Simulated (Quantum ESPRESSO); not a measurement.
# SiC (4H polytype, cell built by hand): band edges, effective masses and transport, part 3 of 7

Wanted: the gap, valleys, effective masses and constant-relaxation-time transport of SiC (4H polytype, cell built by hand).

Quantum ESPRESSO 7.5; DFT PBEsol, scalar-relativistic, plane waves, GBRV ultrasoft pseudopotentials.

So far, gap on the ground-state mesh (eV): step 2 (a first look on a coarse mesh) 2.11; step 3 (relaxing the structure) 2.23. The relaxed cell has a = 3.078, c = 10.075 Å (conventional setting).

## 4. Ground state

The self-consistent density of the unstrained cell, on which its band runs build.

File scf.in:

```
&CONTROL
  calculation = 'scf'
  prefix      = 'x'
  outdir      = './tmp'
  pseudo_dir  = './pseudo'
  tprnfor     = .true.
  tstress     = .true.
/
&SYSTEM
  ibrav       = 0
  nat         = 8
  ntyp        = 2
  ecutwfc     = 45.0
  ecutrho     = 270.0
  occupations = 'fixed'
  nbnd        = 18
/
&ELECTRONS
  conv_thr         = 1.0d-12
  mixing_beta      = 0.7
  electron_maxstep = 100
/
ATOMIC_SPECIES
 Si     28.0850  Si.upf
 C      12.0110  C.upf
CELL_PARAMETERS angstrom
     3.077758089    0.000000000    0.000000000
    -1.538879044    2.665416692    0.000000000
     0.000000000    0.000000000   10.074949602
ATOMIC_POSITIONS crystal
 Si     0.666666667   0.333333333  -0.000087004
 Si     0.000000000   0.000000000   0.249842133
 Si     0.333333333   0.666666667   0.499912996
 Si     0.000000000   0.000000000   0.749842133
 C      0.666666667   0.333333333   0.187942696
 C      0.000000000   0.000000000   0.437302175
 C      0.333333333   0.666666667   0.687942696
 C      0.000000000   0.000000000   0.937302175
K_POINTS automatic
 9 9 4 0 0 0
```

The run is started by

```bash
$ OMP_NUM_THREADS=1 mpirun -n 4 pw.x -nk 4 -in scf.in > scf.out
```

Output:

```text
[banner, memory and clock lines left out]
Program PWSCF v.7.5

     Message from routine setup:
     using ibrav=0 with symmetry is DISCOURAGED, use correct ibrav instead

     G-vector sticks info

     bravais-lattice index     =            0
     lattice parameter (alat)  =       5.8161  a.u.
     unit-cell volume          =     557.7494 (a.u.)^3
     number of atoms/cell      =            8
     number of atomic types    =            2
     number of electrons       =        32.00
     number of Kohn-Sham states=           18
     kinetic-energy cutoff     =      45.0000  Ry
     charge density cutoff     =     270.0000  Ry
     scf convergence threshold =      1.0E-12
     mixing beta               =       0.7000
     number of iterations used =            8  plain     mixing
     Exchange-correlation= SLA  PW   PSX  PSC
                           (   1   4  10   8   0   0   0)

     celldm(1)=   5.816120  celldm(2)=   0.000000  celldm(3)=   0.000000
     celldm(4)=   0.000000  celldm(5)=   0.000000  celldm(6)=   0.000000

     crystal axes: (cart. coord. in units of alat)
               a(1) = (   1.000000   0.000000   0.000000 )
               a(2) = (  -0.500000   0.866025   0.000000 )
               a(3) = (   0.000000   0.000000   3.273470 )

     reciprocal axes: (cart. coord. in units 2 pi/alat)
               b(1) = (  1.000000  0.577350 -0.000000 )
               b(2) = (  0.000000  1.154701  0.000000 )
               b(3) = (  0.000000 -0.000000  0.305486 )

     PseudoPot. # 1 for Si read from file:
     ./pseudo/Si.upf
     Pseudo is Ultrasoft + core correction, Zval =  4.0
     Using radial grid of  899 points,  6 beta functions with:
                l(1) =   0
                l(2) =   0
                l(3) =   1
                l(4) =   1
                l(5) =   2
                l(6) =   2
     Q(r) pseudized with  8 coefficients,  rinner =    0.900   0.900   0.900
                                                       0.900   0.900

     PseudoPot. # 2 for C  read from file:
     ./pseudo/C.upf
     Pseudo is Ultrasoft + core correction, Zval =  4.0
     Using radial grid of  721 points,  4 beta functions with:
                l(1) =   0
                l(2) =   0
                l(3) =   1
                l(4) =   1
     Q(r) pseudized with  8 coefficients,  rinner =    1.100   1.100   1.100

     atomic species   valence    mass     pseudopotential
     Si                4.00    28.08500     Si( 1.00)
     C                 4.00    12.01100     C ( 1.00)

     12 Sym. Ops. (no inversion) found ( 6 have fractional translation)

   Cartesian axes

     site n.     atom                  positions (alat units)
         1        Si     tau(   1) = (   0.5000000   0.2886751  -0.0002848  )
         2        Si     tau(   2) = (   0.0000000   0.0000000   0.8178508  )
         3        Si     tau(   3) = (  -0.0000000   0.5773503   1.6364503  )
         4        Si     tau(   4) = (   0.0000000   0.0000000   2.4545859  )
         5        C      tau(   5) = (   0.5000000   0.2886751   0.6152248  )
         6        C      tau(   6) = (   0.0000000   0.0000000   1.4314957  )
         7        C      tau(   7) = (  -0.0000000   0.5773503   2.2519600  )
         8        C      tau(   8) = (   0.0000000   0.0000000   3.0682308  )

     number of k points=    36
                       cart. coord. in units 2pi/alat
        k(    1) = (   0.0000000   0.0000000   0.0000000), wk =   0.0061728
        k(    2) = (   0.0000000   0.0000000   0.0763716), wk =   0.0123457
        k(    3) = (   0.0000000   0.0000000  -0.1527431), wk =   0.0061728
        k(    4) = (   0.0000000   0.1283001   0.0000000), wk =   0.0370370
        k(    5) = (   0.0000000   0.1283001   0.0763716), wk =   0.0740741
        k(    6) = (   0.0000000   0.1283001  -0.1527431), wk =   0.0370370
        k(    7) = (   0.0000000   0.2566001   0.0000000), wk =   0.0370370
        k(    8) = (   0.0000000   0.2566001   0.0763716), wk =   0.0740741
        k(    9) = (   0.0000000   0.2566001  -0.1527431), wk =   0.0370370
        k(   10) = (   0.0000000   0.3849002   0.0000000), wk =   0.0370370
        k(   11) = (   0.0000000   0.3849002   0.0763716), wk =   0.0740741
        k(   12) = (   0.0000000   0.3849002  -0.1527431), wk =   0.0370370
        k(   13) = (   0.0000000   0.5132002   0.0000000), wk =   0.0370370
        k(   14) = (   0.0000000   0.5132002   0.0763716), wk =   0.0740741
        k(   15) = (   0.0000000   0.5132002  -0.1527431), wk =   0.0370370
        k(   16) = (   0.1111111   0.1924501   0.0000000), wk =   0.0370370
[...]
k(   29) = (   0.2222222   0.3849002   0.0763716), wk =   0.0740741
        k(   30) = (   0.2222222   0.3849002  -0.1527431), wk =   0.0370370
        k(   31) = (   0.2222222   0.5132002   0.0000000), wk =   0.0740741
        k(   32) = (   0.2222222   0.5132002   0.0763716), wk =   0.1481481
        k(   33) = (   0.2222222   0.5132002  -0.1527431), wk =   0.0740741
        k(   34) = (   0.3333333   0.5773503   0.0000000), wk =   0.0123457
        k(   35) = (   0.3333333   0.5773503   0.0763716), wk =   0.0246914
        k(   36) = (   0.3333333   0.5773503  -0.1527431), wk =   0.0123457

     Dense  grid:    41835 G-vectors     FFT dimensions: (  32,  32, 100)

     Smooth grid:    22773 G-vectors     FFT dimensions: (  25,  25,  90)

     Initial potential from superposition of free atoms

     starting charge      31.9972, renormalised to      32.0000
     Starting wfcs are   32 randomized atomic wfcs

     per-process dynamical memory:    40.0 Mb

     Self-consistent Calculation

     iteration #  1     ecut=    45.00 Ry     beta= 0.70
     Davidson diagonalization with overlap
     ethr =  1.00E-02,  avg # of iterations =  2.6

     total energy              =     -83.69864182 Ry
     estimated scf accuracy    <       1.68081206 Ry

     iteration #  2     ecut=    45.00 Ry     beta= 0.70
     Davidson diagonalization with overlap
     ethr =  5.25E-03,  avg # of iterations =  2.1

     total energy              =     -84.22983888 Ry
     estimated scf accuracy    <       0.51145635 Ry

     iteration #  3     ecut=    45.00 Ry     beta= 0.70
     Davidson diagonalization with overlap
     ethr =  1.60E-03,  avg # of iterations =  2.0

     total energy              =     -84.29095706 Ry
     estimated scf accuracy    <       0.01144434 Ry

     iteration #  4     ecut=    45.00 Ry     beta= 0.70
     Davidson diagonalization with overlap
     ethr =  3.58E-05,  avg # of iterations =  5.8

     total energy              =     -84.29639738 Ry
[...]
ethr =  8.34E-11,  avg # of iterations =  2.1

     total energy              =     -84.29638014 Ry
     estimated scf accuracy    <       0.00000003 Ry

     iteration # 11     ecut=    45.00 Ry     beta= 0.70
     Davidson diagonalization with overlap
     ethr =  8.34E-11,  avg # of iterations =  2.0

     total energy              =     -84.29638015 Ry
     estimated scf accuracy    <          2.7E-10 Ry

     iteration # 12     ecut=    45.00 Ry     beta= 0.70
     Davidson diagonalization with overlap
     ethr =  8.54E-13,  avg # of iterations =  3.5

     total energy              =     -84.29638015 Ry
     estimated scf accuracy    <          1.8E-10 Ry

     iteration # 13     ecut=    45.00 Ry     beta= 0.70
     Davidson diagonalization with overlap
     ethr =  5.68E-13,  avg # of iterations =  2.0

     total energy              =     -84.29638015 Ry
     estimated scf accuracy    <          4.0E-12 Ry

     iteration # 14     ecut=    45.00 Ry     beta= 0.70
     Davidson diagonalization with overlap
     ethr =  1.00E-13,  avg # of iterations =  2.0

     End of self-consistent calculation

          k = 0.0000 0.0000 0.0000 (  2837 PWs)   bands (ev):

    -6.0221  -4.8381  -4.8021  -2.4133   0.8053   5.0821   5.1205   8.2922
     8.2922   8.7555   8.7555   8.8986   8.8986   9.4344   9.4863   9.4863
    14.5207  15.0978

          k = 0.0000 0.0000 0.0764 (  2843 PWs)   bands (ev):

    -5.9453  -5.3385  -4.1782  -2.7552   1.2716   3.6612   6.5647   8.3291
     8.3291   8.6018   8.6018   9.0034   9.0699   9.0699   9.4303   9.4303
    14.5745  14.9494

          k = 0.0000 0.0000-0.1527 (  2884 PWs)   bands (ev):

    -5.7162  -5.7162  -3.4526  -3.4526   2.3375   2.3375   7.9340   7.9340
     8.4365   8.4365   8.4365   8.4365   9.2782   9.2782   9.2782   9.2782
    14.7281  14.7281

          k = 0.0000 0.1283 0.0000 (  2839 PWs)   bands (ev):

    -5.8070  -4.6301  -4.5930  -2.2319   1.0032   5.1413   5.1844   7.1607
     7.8399   7.9043   7.9901   8.5146   8.6027   8.7172   9.2886   9.3879
    14.7786  15.4200

          k = 0.0000 0.1283 0.0764 (  2841 PWs)   bands (ev):

    -5.7306  -5.1269  -3.9742  -2.5672   1.4582   3.7853   6.5076   7.2256
     7.5801   7.9497   8.2898   8.2953   8.5010   8.8521   9.0790   9.3158
    14.8177  15.1628

          k = 0.0000 0.1283-0.1527 (  2830 PWs)   bands (ev):

    -5.5025  -5.5025  -3.2553  -3.2553   2.4994   2.4994   7.3104   7.3104
     7.7612   7.7612   8.0822   8.0822   8.6883   8.6883   9.1205   9.1205
    14.9404  14.9404

          k = 0.0000 0.2566 0.0000 (  2849 PWs)   bands (ev):

    -5.1716  -4.0200  -3.9790  -1.7201   1.5608   4.6260   4.8794   5.2716
     6.4202   6.5351   7.1598   7.1897   7.9542   7.9986   8.8159   9.0425
    13.4819  14.0779

          k = 0.0000 0.2566 0.0764 (  2837 PWs)   bands (ev):

    -5.0964  -4.5039  -3.3787  -2.0312   1.9648   3.9063   5.0113   5.7044
     5.8064   6.8526   7.2434   7.4838   7.6517   8.3395   8.7103   8.9451
    13.5245  13.8671

          k = 0.0000 0.2566-0.1527 (  2832 PWs)   bands (ev):

[...]
13.6445  13.6445

          k = 0.0000 0.3849 0.0000 (  2859 PWs)   bands (ev):

[...]
12.3837  12.6242

          k = 0.0000 0.3849 0.0764 (  2846 PWs)   bands (ev):

[...]
12.4329  12.6454

          k = 0.0000 0.3849-0.1527 (  2842 PWs)   bands (ev):

[...]
12.5927  12.5927

          k = 0.0000 0.5132 0.0000 (  2852 PWs)   bands (ev):

[...]
11.7194  11.8151

          k = 0.0000 0.5132 0.0764 (  2845 PWs)   bands (ev):

[...]
11.8776  11.9670

          k = 0.0000 0.5132-0.1527 (  2840 PWs)   bands (ev):

[...]
12.0816  12.0816

          k = 0.1111 0.1925 0.0000 (  2820 PWs)   bands (ev):

[...]
k = 0.1111 0.1925 0.0764 (  2837 PWs)   bands (ev):

[...]
k = 0.1111 0.1925-0.1527 (  2824 PWs)   bands (ev):

[...]
k = 0.1111 0.3208 0.0000 (  2841 PWs)   bands (ev):

[...]
k = 0.1111 0.3208 0.0764 (  2846 PWs)   bands (ev):

[...]
k = 0.1111 0.3208-0.1527 (  2838 PWs)   bands (ev):

[...]
k = 0.1111 0.4491 0.0000 (  2853 PWs)   bands (ev):

[...]
k = 0.1111 0.4491 0.0764 (  2847 PWs)   bands (ev):

[...]
k = 0.1111 0.4491-0.1527 (  2850 PWs)   bands (ev):

[...]
k = 0.1111 0.5774 0.0000 (  2846 PWs)   bands (ev):

[...]
k = 0.1111 0.5774 0.0764 (  2851 PWs)   bands (ev):

[...]
k = 0.1111 0.5774-0.1527 (  2866 PWs)   bands (ev):

[...]
k = 0.2222 0.3849 0.0000 (  2840 PWs)   bands (ev):

[...]
k = 0.2222 0.3849 0.0764 (  2844 PWs)   bands (ev):

[...]
13.4532  13.9734

          k = 0.2222 0.3849-0.1527 (  2846 PWs)   bands (ev):

[...]
13.6887  13.6887

          k = 0.2222 0.5132 0.0000 (  2836 PWs)   bands (ev):

[...]
12.9037  13.6683

          k = 0.2222 0.5132 0.0764 (  2841 PWs)   bands (ev):

[...]
12.9388  13.2072

          k = 0.2222 0.5132-0.1527 (  2844 PWs)   bands (ev):

    -2.1737  -2.1737  -1.0634  -1.0634   1.8589   1.8589   2.5894   2.5894
     4.2832   4.2832   5.2411   5.2411   6.1574   6.1574   7.4917   7.4917
    12.9433  12.9433

          k = 0.3333 0.5774 0.0000 (  2856 PWs)   bands (ev):

    -1.5129  -1.2979  -1.2979  -1.2061   1.7742   2.1780   2.1780   3.2283
     3.2283   3.3102   5.0691   5.0691   5.4532   6.5823   6.5823   7.8073
    13.3475  13.3475

          k = 0.3333 0.5774 0.0764 (  2841 PWs)   bands (ev):

    -1.4745  -1.2974  -1.2974  -1.2592   1.9465   2.1229   2.1229   2.9790
     3.4201   3.4201   4.7596   4.7596   5.8786   6.8164   6.8164   7.4799
    12.9187  12.9187

          k = 0.3333 0.5774-0.1527 (  2820 PWs)   bands (ev):

    -1.3740  -1.3740  -1.2968  -1.2968   2.0763   2.0763   2.4016   2.4016
     3.6859   3.6859   4.4076   4.4076   6.7120   6.7120   7.0141   7.0141
    12.6052  12.6052

     highest occupied, lowest unoccupied level (ev):     9.4863   11.7194

!    total energy              =     -84.29638015 Ry
     estimated scf accuracy    <          4.8E-13 Ry

     The total energy is the sum of the following terms:
     one-electron contribution =      22.37565665 Ry
     hartree contribution      =       9.23600582 Ry
     xc contribution           =     -32.20421599 Ry
     ewald contribution        =     -83.70382663 Ry

     convergence has been achieved in  14 iterations

     Forces acting on atoms (cartesian axes, Ry/au):

     atom    1 type  1   force =     0.00000000    0.00000000   -0.00000355
     atom    2 type  1   force =     0.00000000    0.00000000   -0.00000068
     atom    3 type  1   force =    -0.00000000   -0.00000000   -0.00000355
     atom    4 type  1   force =    -0.00000000   -0.00000000   -0.00000068
     atom    5 type  2   force =    -0.00000000    0.00000000    0.00000258
     atom    6 type  2   force =     0.00000000    0.00000000    0.00000165
     atom    7 type  2   force =    -0.00000000    0.00000000    0.00000258
     atom    8 type  2   force =     0.00000000    0.00000000    0.00000165

     Total force =     0.000007     Total SCF correction =     0.000001
     SCF correction compared to forces is large: reduce conv_thr to get better values

     Computing stress (Cartesian axis) and pressure

          total   stress  (Ry/bohr**3)                   (kbar)     P=       -0.00
  -0.00000002   0.00000000   0.00000000           -0.00        0.00        0.00
   0.00000000  -0.00000002   0.00000000            0.00       -0.00        0.00
   0.00000000   0.00000000   0.00000000            0.00        0.00        0.00

     XML data file, charge density, pseudopotentials, collected wavefunctions
```

Elapsed: 13 s, on 4 MPI ranks of Arm Neoverse V2, shared host; peak memory 0.11 GiB.

At this level the gap is 2.23 eV on the k-mesh of the self-consistent run, which can miss the band edges.

(Continued in part 4 of 7.)

[Launcher and loader lines and one remark on files are left out of these logs.]

[Logs are printed without paths, hosts, clocks, repeated set-up lines and the standing remarks that a program may print on its own settings, such as how far it seeks lower states.]

[Hosts, paths, dates, database ids (printed as entryN), source tags and the programs' standing remarks are cut or masked in the printed files.]
